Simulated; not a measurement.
# Simulated STM of H-type MoTe2, 2 layers, 3R stacking, part 2 of 3

Wanted: filled- and empty-state images of H-type MoTe2, 2 layers, 3R stacking.

Plane-wave DFT, r2SCAN-D4, built-in PAW (the session's first sound run).

So far. Step 2 (Relaxing the slab): The lattice constant a goes from 3.550 to 3.548 Å.

**3. Band densities for the images**

This step: plane-wave DFT, r2SCAN-D4, built-in PAW; Tersoff-Hamann images.

In the Tersoff-Hamann model the current follows the density of the states between the Fermi level and the bias, at the tip's place. That density is a faint tail, so the mesh is dense, empty bands are added and converged tightly, and narrow windows give the spectrum.

The cell differs from the one that the last finished run ended in (c 52.648 → 27.737 Å).

input.yaml

```yaml
crystal:
  lattice:
    - [3.547991312, 0.0, 0.0]
    - [-1.773995656, 3.0726506086, 0.0]
    - [0.0, 0.0, 27.7370638607]
  atoms:
    - { symbol: Te, position: [0.3333333333, 0.6666666667, 0.3064491628] }
    - { symbol: Mo, position: [0.0, 0.0, 0.3710443602] }
    - { symbol: Te, position: [0.3333333333, 0.6666666667, 0.4355813158] }
    - { symbol: Te, position: [0.6666666667, 0.3333333333, 0.5644059047] }
    - { symbol: Mo, position: [0.3333333333, 0.6666666667, 0.6290064812] }
    - { symbol: Te, position: [0.6666666667, 0.3333333333, 0.6935508372] }
kpoints:
  mp_grid: { grid: [18, 18, 1] }
hamiltonian:
  xc: r2scan
  dispersion: d4
scf:
  occupations: { method: fermi_dirac, width: 0.05 }
  convergence: { dr2_threshold: 1.0e-09 }
  n_extra_bands: 13
efield:
  axis: 3
  dipole_correction: true
  ramp_position: 0.97
  ramp_width: 0.06
output:
  band_densities:
    - { e_range: [-0.8, 0] }
    - { e_range: [-2.0, 0] }
    - { e_range: [-3.0, 0] }
    - { e_range: [0, 0.8] }
    - { e_range: [0, 2.0] }
    - { e_range: [0, 3.0] }
    - { e_range: [-3.0, -2.8] }
    - { e_range: [-2.8, -2.6] }
    - { e_range: [-2.6, -2.4] }
    - { e_range: [-2.4, -2.2] }
    - { e_range: [-2.2, -2.0] }
    - { e_range: [-2.0, -1.8] }
    - { e_range: [-1.8, -1.6] }
    - { e_range: [-1.6, -1.4] }
    - { e_range: [-1.4, -1.2] }
    - { e_range: [-1.2, -1.0] }
    - { e_range: [-1.0, -0.8] }
    - { e_range: [-0.8, -0.6] }
    - { e_range: [-0.6, -0.4] }
    - { e_range: [-0.4, -0.2] }
    - { e_range: [-0.2, 0.0] }
    - { e_range: [0.0, 0.2] }
    - { e_range: [0.2, 0.4] }
    - { e_range: [0.4, 0.6] }
    - { e_range: [0.6, 0.8] }
    - { e_range: [0.8, 1.0] }
    - { e_range: [1.0, 1.2] }
    - { e_range: [1.2, 1.4] }
    - { e_range: [1.4, 1.6] }
    - { e_range: [1.6, 1.8] }
    - { e_range: [1.8, 2.0] }
    - { e_range: [2.0, 2.2] }
    - { e_range: [2.2, 2.4] }
    - { e_range: [2.4, 2.6] }
    - { e_range: [2.6, 2.8] }
    - { e_range: [2.8, 3.0] }
  band_residual_tolerance: 0.0001
  dos: { projected: true, e_range: [-5, 4] }
  write_potential: true
  write_density: true
  volumetric_format: npy
```

Started as:

```
dft run input.yaml --threads 4 --pin off --max-ram 6144MiB --backend cpu --events-out ev --progress --plain --runs-dir out
```

Numbers of over 12 decimals in the logs are rounded to 6 here.

Output:

```text
[...]
Crystal: 6 atoms, lattice volume = 302.382 Å³
Basis set: ecut = 500 eV, 7733 PW (Γ), exchange–correlation on 108×108×864 points (64 copies of the dense FFT grid, shifted against one another)
Bands: 59, of which v1, the nominal top of the filled ones, is band 46 counted from 1 (45 counted from 0)
Symmetry: 6 space group operations
[...]
k-points: 37 of 324 (time reversal used)
[...]
SCF iter   1: F=—  HF=-37917.083907 eV  |F-HF|=—  |Δ(HF+E_count)|=         —  Δρ=5.69e-3  dr2=2.22e-1  dr2_τ=3.80e-2  ethr=1.77e-3  p=0.002 e·Å  D=1.10e-3 V/Å  ΔV_dip=-0.03 eV  dr2_dipole=2.04e-7  V_vac-E_F(+/−)=4.28/4.31 eV  ⟨swp⟩=10.4  Hψ=10142  notcnv=0  defer=39
efield: sawtooth ramp at fractional position 0.9700 (set: `efield.ramp_position`, or a place that a band, a saddle search or an elastic batch's reference lends), width 0.0600; the density the first Hamiltonian is built on has a dipole p = 0.002 e·Å; the dipole correction subtracts the counter field D = 1.10e-3 V/Å, which shifts the + side's vacuum level by -0.03 eV against the − side's; the planar-averaged density in the ramp window peaks in size at 2.9e-5 e/Å³
[...]
SCF iter   2: F=—  HF=-37917.150287 eV  |F-HF|=—  |Δ(HF+E_count)|=   6.64e-2  Δρ=4.55e-3  dr2=1.97e-1  dr2_τ=1.66e-2  ethr=2.41e-4  p=0.002 e·Å  D=9.45e-4 V/Å  ΔV_dip=-0.03 eV  dr2_dipole=4.11e-5  V_vac-E_F(+/−)=4.71/4.74 eV  ⟨swp⟩=3.0  Hψ=3694  notcnv=0  defer=173
[...]
SCF iter  15: F=-37917.140836 eV  HF=-37917.140836 eV  |F-HF|=6.91e-10  |Δ(HF+E_count)|=  1.82e-10  Δρ=1.01e-7  dr2=6.62e-10  dr2_τ=1.15e-12  ethr=1.00e-12  p=0.003 e·Å  D=1.85e-3 V/Å  ΔV_dip=-0.05 eV  dr2_dipole=3.37e-13  V_vac-E_F(+/−)=4.43/4.48 eV  ⟨swp⟩=6.3  Hψ=5741  notcnv=0
SCF 1 converged in 15 iterations: F = -37917.140836 eV  dr2 = 6.62e-10
[...]
NSCF: frozen V_eff on 10 k-points
efield: sawtooth ramp at fractional position 0.9700 (kept from the solve that this one continues, or follows in the run), width 0.0600; the density the first Hamiltonian is built on has a dipole p = 0.003 e·Å; the dipole correction subtracts the counter field D = 1.85e-3 V/Å, which shifts the + side's vacuum level by -0.05 eV against the − side's; the planar-averaged density in the ramp window peaks in size at 1.6e-7 e/Å³
[...]
SCF converged after 15 iterations
an eigenvalue changed by more than its tolerance at an iteration that met the thresholds in force, so the SCF went on 2 times, its first undamped step at iteration 14: the last check found none over its tolerance
Free energy (F): -37917.140836 eV
[...]
Internal energy: -37917.140834 eV  (E = F + TS)
E sigma→0 (E₀):  -37917.140835 eV
Entropy (-TS):   -0.000002 eV (-0.000 meV/atom)
Fermi energy:    4.099836 eV
Dipole field:    D = 0.001851 V/Å  (p = 0.003092 e·Å, saw-weighted, corrected)
Work function:   Φ+ = 4.4251 eV   Φ− = 4.4764 eV
Levels:          The Fermi level and band energies are counted from a zero that moves with the ramp; work functions are not
[...]
--- Band table (eV; the first three rows and the last of 37) ---
  k-point 0: bands = [... 42 lower, 2.5300, 2.5300, 2.9328, 3.5299, 6.6458, 6.6458, 6.7328, 6.7328, ... 9 higher]
  k-point 1: bands = [... 42 lower, 2.5139, 2.6543, 2.9409, 3.5173, 6.4730, 6.5556, 6.6763, 6.7339, ... 9 higher]
  k-point 2: bands = [... 42 lower, 2.5011, 2.7787, 2.9441, 3.4473, 6.1186, 6.1621, 6.2020, 6.3025, ... 9 higher]
  k-point 36: bands = [... 42 lower, 1.5907, 1.6687, 3.4776, 3.5350, 4.6328, 4.6760, 5.5045, 5.5419, ... 9 higher]
--- Band densities, each state counted as filled ---
  window                                       electrons  max residual (eV)  cut levels
  e_range: [-0.8, 0]                            0.623457             1.8e-6           0
  e_range: [-2, 0]                              7.401235             1.8e-6           0
  e_range: [-3, 0]                             13.419753             2.5e-6           0
  e_range: [0, 0.8]                             0.728395             1.1e-5           0
  e_range: [0, 2]                               9.456790             1.8e-5           0
  e_range: [0, 3]                              12.623457             1.4e-5           0
  e_range: [-3, -2.8]                           0.783951             2.5e-6           0
  e_range: [-2.8, -2.6]                         0.666667             2.5e-6           0
  e_range: [-2.6, -2.4]                         0.981481             1.7e-6           0
  e_range: [-2.4, -2.2]                         1.734568             1.8e-6           0
  e_range: [-2.2, -2]                           1.851852             1.6e-6           0
  e_range: [-2, -1.8]                           1.117284             1.7e-6           0
  e_range: [-1.8, -1.6]                         1.123457             1.7e-6           0
  e_range: [-1.6, -1.4]                         0.808642             1.1e-6           0
  e_range: [-1.4, -1.2]                         1.388889             1.3e-6           0
  e_range: [-1.2, -1]                           1.320988             1.7e-6           0
  e_range: [-1, -0.8]                           1.018519             1.7e-6           0
  e_range: [-0.8, -0.6]                         0.567901             1.8e-6           0
  e_range: [-0.6, -0.4]                         0.055556             1.4e-6           0
  e_range: [-0.4, -0.2]                         0.000000                  -           0
  e_range: [-0.2, 0]                            0.000000                  -           0
  e_range: [0, 0.2]                             0.000000                  -           0
  e_range: [0.2, 0.4]                           0.000000                  -           0
  e_range: [0.4, 0.6]                           0.024691             1.0e-5           0
  e_range: [0.6, 0.8]                           0.703704             1.1e-5           0
  e_range: [0.8, 1]                             1.703704             1.4e-5           0
  e_range: [1, 1.2]                             1.148148             1.0e-5           0
  e_range: [1.2, 1.4]                           2.074074             1.2e-5           0
  e_range: [1.4, 1.6]                           1.061728             1.4e-5           0
  e_range: [1.6, 1.8]                           1.333333             1.8e-5           0
  e_range: [1.8, 2]                             1.407407             1.4e-5           0
  e_range: [2, 2.2]                             0.765432             1.5e-5           0
  e_range: [2.2, 2.4]                           0.703704             1.8e-5           0
  e_range: [2.4, 2.6]                           0.530864             2.0e-5           0
  e_range: [2.6, 2.8]                           0.586420             1.3e-5           0
  e_range: [2.8, 3]                             0.580247             1.2e-5           0
```

Wall time 36 s (4 threads of Intel Xeon 6975P-C (Granite Rapids), shared host); peak memory 1.7 GiB.

This step gave:

| Item | Value |
| --- | --- |
| dipole along the normal | 0.003092 e·Å |
| decay constant at -0.8 V | 1.303 Å⁻¹ |
| decay constant at -2 V | 1.286 Å⁻¹ |
| decay constant at -3 V | 1.341 Å⁻¹ |
| decay constant at +0.8 V | 1.164 Å⁻¹ |
| decay constant at +2 V | 1.024 Å⁻¹ |
| decay constant at +3 V | 0.9856 Å⁻¹ |
| step between the vacuum levels | -0.05133 eV |

Tip height over the top atom over a1 and a2. Constant current at the density 6.185e-04 e/Å^3, sample bias +2 V.

Values in Å, 12 rows by 16 columns, each cell a mean:
```
3.07 3.06 3.05 3.03 3.02 3.00 2.98 2.98 2.98 2.99 3.01 3.02 3.04 3.06 3.07 3.07
3.06 3.05 3.03 3.02 3.00 2.99 2.98 2.98 2.98 3.00 3.01 3.03 3.04 3.05 3.06 3.06
3.03 3.02 3.01 3.00 2.98 2.97 2.97 2.97 2.98 3.00 3.01 3.02 3.03 3.04 3.04 3.04
3.01 3.00 2.99 2.98 2.97 2.97 2.97 2.97 2.98 2.99 3.00 3.01 3.02 3.02 3.02 3.02
2.98 2.98 2.98 2.97 2.97 2.97 2.97 2.98 2.98 2.98 2.99 2.99 2.99 2.99 2.99 2.99
2.97 2.98 2.98 2.98 2.98 2.98 2.98 2.98 2.97 2.97 2.96 2.96 2.96 2.96 2.96 2.97
2.98 2.99 2.99 2.99 2.99 2.99 2.98 2.97 2.96 2.95 2.95 2.94 2.94 2.95 2.96 2.97
3.00 3.01 3.01 3.01 3.01 3.00 2.99 2.97 2.95 2.94 2.94 2.93 2.94 2.95 2.97 2.98
3.02 3.03 3.04 3.03 3.02 3.01 2.99 2.97 2.95 2.94 2.94 2.94 2.95 2.97 2.99 3.01
3.05 3.05 3.05 3.04 3.03 3.01 2.99 2.97 2.95 2.95 2.95 2.96 2.98 3.00 3.02 3.04
3.07 3.07 3.06 3.05 3.03 3.01 2.99 2.97 2.96 2.96 2.97 2.98 3.00 3.03 3.04 3.06
3.07 3.07 3.06 3.05 3.03 3.01 2.99 2.97 2.97 2.97 2.99 3.01 3.03 3.05 3.06 3.07
```
Columns: a1 from 0 to 0.963; rows upwards: a2 from 0 to 0.963.

Tip height over the top atom over a1 and a2. Constant current at the density 1.035e-05 e/Å^3, sample bias +2 V.

Ten even steps from '0' (4.981 Å) to '9' (5.019 Å):
```
999887765543333345567788999
999887665544334455667889999
988877655444444455677888999
888776655444444556677888888
877766555444445556677788888
776665554444445556667777777
666555544444445555666666666
555555444444445555555666665
555444444444444455555555555
444444444444444444444444444
334444444444444333333333333
333444444444433332222222223
333444444444333222211112222
334445555444332211111111122
334455555443322111000011122
345555555543321100000001123
455566655543221100000011223
556666665543221000000012234
566777665543211000000112345
677777765543211000001123455
778887766543211000011234566
888888766543211101112345667
889888766543221111223456678
999988766543221112234566788
999988766543222222345667889
999988765543322233455678899
999988765543333334556788999
```
Columns: a1 from 0 to 0.963; rows upwards: a2 from 0 to 0.963.

Tip height over the top atom over a1 and a2. Constant current at the density 1.101e-08 e/Å^3, sample bias -0.8 V.

Ten even steps from '_' (4.90 Å) to '@' (5.09 Å):
```
@@@@@@@@%%####**++==------::------==++**####%%@@@@@@@@
@@@@@@%%%%##**++==----::::::::----==++**##%%%%@@@@@@@@
@@@@%%%%##**++==----::::::::::----==++**##%%%%@@@@@@@@
%%%%%%##**++==----::........::----==++**##%%%%%%@@@@@@
%%####**++==----::..........::----==++**####%%%%%%%%%%
####**++==----::....____....::----==++**####%%%%%%%%%%
****++==----::..__________..::----==++****############
**++==----::..____________..::----==++******######****
++==----::....__________....::----==++++************++
==----::....____________....::----==++++++******++++++
----::::....__________....::::----====++++++++++++====
----::::......____......::::------======++++++======--
--::::::..............::::::------================----
----::::::::::::::::::::----------==============------
----------------------------------============--------
------------------------------------------------------
================================------------==========
++++++++++++++++++++++==========----------==========++
******************++++++========--------========++++++
**############******++++++======------======++++++****
####%%%%%%######******++++======----======++++******##
%%%%%%%%%%%%%%####****++++======--======++++****####%%
%%@@@@@@%%%%%%####****++======----======++****####%%%%
@@@@@@@@@@%%%%####**++++====------====++++**####%%%%@@
@@@@@@@@@@%%%%##****++====--------====++****##%%%%@@@@
@@@@@@@@@@%%%%##**++++==----------==++++**##%%%%@@@@@@
@@@@@@@@%%%%##****++==------------==++****##%%%%@@@@@@
```
Columns: a1 from 0 to 0.963; rows upwards: a2 from 0 to 0.963.

Tip height over the top atom over a1 and a2. Constant current at the density 2.540e-04 e/Å^3, sample bias -2 V.

Ten even steps from '0' (2.73 Å) to '9' (3.19 Å):
```
333334444555555555444433333
333333444444444444443333333
333333333333333333333333333
433333333222222333333334444
443333222221222223333444444
444332211111111223344445554
544332110000011233445555555
544332100000012334455666665
554322100000122345566666666
654322100001223456667777766
654321100011234566777887776
654322100122345677888888877
654322111223456778888888877
654322112234567788999998877
654332223345677889999998877
654332233456778899999998877
654333334566788999999998876
544333344567889999999998876
544333445667889999999988766
543333455677889999999887765
443334456678889999998887665
433334456678889999988876654
433344556677888888887766554
333344556677888888877665544
333344556667777777766655443
333344455666777776665544433
333344455566666666555444333
```
Columns: a1 from 0 to 0.963; rows upwards: a2 from 0 to 0.963.

Density over a1 and a2. Constant height 5 Å over the top atom, sample bias +2 V.

Ten even steps from '0' (1.00 × 1e-5 e/Å³) to '9' (1.08 × 1e-5 e/Å³):
```
999887665443333344566788999
999877655443333445567789999
988876655444444455667888999
887766554444444455667788888
777665554444444555667778888
766655544444444555666777777
665555444444444555566666666
555544444444444455555555555
444444444444444444444444444
444444444444444444444444444
333444444444443333333333333
333444444444433332222222223
333444444444333222111111222
333444444443332211111111122
334445554443322110000001122
344555555443321100000001123
445555555443221000000001223
455666655443211000000011234
566666665443211000000112344
667777665443211000001123445
777877765443211000011234456
788887765443211000112344567
889888765443211111123445678
999988765443221112234456788
999988765443222222344567889
999988765443322233445678899
999987765443333334456778999
```
Columns: a1 from 0 to 0.963; rows upwards: a2 from 0 to 0.963.

The local density of states 4 A over the top atom by energy, zero at the Fermi level of the run, which the smearing sets inside the gap; values in e/(Å³ eV):

| energy (eV) | mean over the cell | over Te (atom 6) | over Mo (atom 5) |
| --- | --- | --- | --- |
| -2.90 | 4.1e-6 | 5.0e-6 | 3.8e-6 |
| -2.70 | 2.3e-6 | 3.1e-6 | 2.0e-6 |
| -2.30 | 9.1e-6 | 1.9e-5 | 3.4e-6 |
| -2.10 | 1.1e-5 | 1.9e-5 | 6.0e-6 |
| -1.70 | 1.0e-5 | 1.6e-5 | 6.4e-6 |
| -1.50 | 1.7e-5 | 2.3e-5 | 1.3e-5 |
| -1.30 | 4.5e-5 | 5.4e-5 | 3.9e-5 |
| -0.90 | 1.9e-6 | 2.6e-6 | 4.2e-7 |
| -0.70 | 3.7e-7 | 2.5e-7 | 1.0e-7 |
| -0.50 | 3.2e-7 | 3.5e-7 | 3.0e-7 |
| -0.10 | 0 | 0 | 0 |
| 0.10 | 0 | 0 | 0 |
| 0.50 | 8.4e-9 | 5.1e-17 | 2.3e-8 |
| 0.70 | 2.0e-5 | 1.9e-5 | 1.9e-5 |
| 0.90 | 4.1e-5 | 3.9e-5 | 4.2e-5 |
| 1.30 | 7.6e-5 | 7.0e-5 | 7.8e-5 |
| 1.50 | 6.0e-5 | 5.5e-5 | 5.7e-5 |
| 1.70 | 1.2e-4 | 1.0e-4 | 1.2e-4 |
| 2.10 | 5.4e-5 | 5.4e-5 | 5.2e-5 |
| 2.30 | 5.1e-5 | 5.0e-5 | 5.2e-5 |
| 2.70 | 2.5e-5 | 2.8e-5 | 2.8e-5 |
| 2.90 | 2.7e-5 | 3.0e-5 | 3.0e-5 |

States from -2 to 0 eV. Table of planar mean of the window's density by height over the top atom:

| height over the top atom (Å) | planar mean of the window's density (e/Å³) |
| --- | --- |
| 1.50 | 0.00955 |
| 1.75 | 0.00548 |
| 2.00 | 0.00305 |
| 2.25 | 0.00166 |
| 2.50 | 8.9e-4 |
| 2.75 | 4.8e-4 |
| 3.00 | 2.5e-4 |
| 3.25 | 1.3e-4 |
| 3.50 | 7.1e-5 |
| 3.75 | 3.7e-5 |
| 4.00 | 2.0e-5 |
| 4.25 | 1.0e-5 |
| 4.50 | 5.4e-6 |
| 4.75 | 2.8e-6 |
| 5.00 | 1.5e-6 |
| 5.25 | 7.8e-7 |
| 5.50 | 4.1e-7 |
| 5.75 | 2.1e-7 |
| 6.00 | 1.1e-7 |
| 6.25 | 5.9e-8 |
| 6.50 | 3.1e-8 |
| 6.75 | 1.6e-8 |

Projected DOS per atom over height of the atomic layer and energy from the Fermi level. Layers: Te Mo Te Te Mo Te from below.

Ten even steps from '0' (0.00 states/eV) to '9' (2.73 states/eV), each cell a mean:
```
000000
232232
232232
111111
232231
262252
291292
181191
000010
000000
000000
041030
272272
232242
453353
343454
131131
242242
333333
434333
112222
211111
```
Columns: height of the atomic layer (Å) from 8.5 to 19.2 (not evenly spaced); rows upwards: energy from the Fermi level (eV) from -4.97 to 3.92.

Band density in the ca plane at fractional y = 0.667, with atoms of Te and Mo within 0.2 Å of it.

Values in units of 1e-2 Å⁻³, 5 rows by 16 columns, each cell a mean:
```
0.0 0.0 0.0 0.0 0.0 0.0 0.1 0.1 1.1 1.7 0.2 0.1 0.0 0.3 0.2 0.2
0.0 0.0 0.0 0.0 0.0 0.0 0.1 0.2 0.8 1.1 0.3 0.3 0.1 0.2 0.2 0.4
0.0 0.0 0.0 0.0 0.0 0.0 0.1 0.2 0.2 0.3 0.4 0.7 0.2 0.0 0.3 1.4
0.0 0.0 0.0 0.0 0.0 0.0 0.1 0.2 0.1 0.2 0.3 0.7 0.3 0.0 0.3 1.9
0.0 0.0 0.0 0.0 0.0 0.0 0.2 0.3 0.5 0.7 0.4 0.5 0.1 0.1 0.2 0.7
```
Columns run along c (16.0 Å, from fractional 0.05 to 0.63 of the cell), rows up along a (3.5 Å). Atoms in or near the plane, at fractional coordinates: Te at (0.31, 0.33), Te at (0.44, 0.33).

Band density in the ca plane at fractional y = 0.667, with atoms of Te and Mo within 0.2 Å of it.

Ten steps, logarithmic in the rise over the least value, from '0' (0.00 Å⁻³) to '9' (0.41 Å⁻³), each cell a mean:
```
00000000000000011233445677654433211234555555
00000000000000011223344677644332211245555555
00000000000000012344555677655544322234555556
00000000000000124555566555566556542223445567
00000000000000135665455444455456653211245678
00000000000001235654544312444545653200235799
00000000000000235664445423454446653211245799
00000000000000134565556555555556643222345668
00000000000000123455555566555555432233455556
```
Columns run along c (16.0 Å, from fractional 0.05 to 0.63 of the cell), rows up along a (3.5 Å). Atoms in or near the plane, at fractional coordinates: Te at (0.31, 0.33), Te at (0.44, 0.33).

Band density in the ca plane at fractional y = 0.667, with atoms of Te and Mo within 0.2 Å of it.

Ten steps, logarithmic in the rise over the least value, from '0' (0.00 Å⁻³) to '9' (0.62 Å⁻³), each cell a mean:
```
00000000000000012334455677655443322345666655
00000000000000011233455677655433222345666655
00000000000000112445556666665554432345556666
00000000000000134566666655666666543233455677
00000000000001235775556544565557753212345789
00000000000001246765555422455556764211245799
00000000000001246765555533555556764211245799
00000000000000135676566555566567653223445678
00000000000000123456666666666665532234556667
```
Columns run along c (16.0 Å, from fractional 0.05 to 0.63 of the cell), rows up along a (3.5 Å). Atoms in or near the plane, at fractional coordinates: Te at (0.31, 0.33), Te at (0.44, 0.33).

Over the biases and setpoints the corrugation runs from 0.012 to 0.93 Å.

(Continued in part 3 of 3.)

[Logs are printed without paths, hosts, clocks, repeated set-up lines and the standing remarks that a program may print on its own settings, such as how far it seeks lower states.]

[Hosts, paths, dates, database ids (printed as entryN), source tags and the programs' standing remarks are cut or masked in the printed files.]
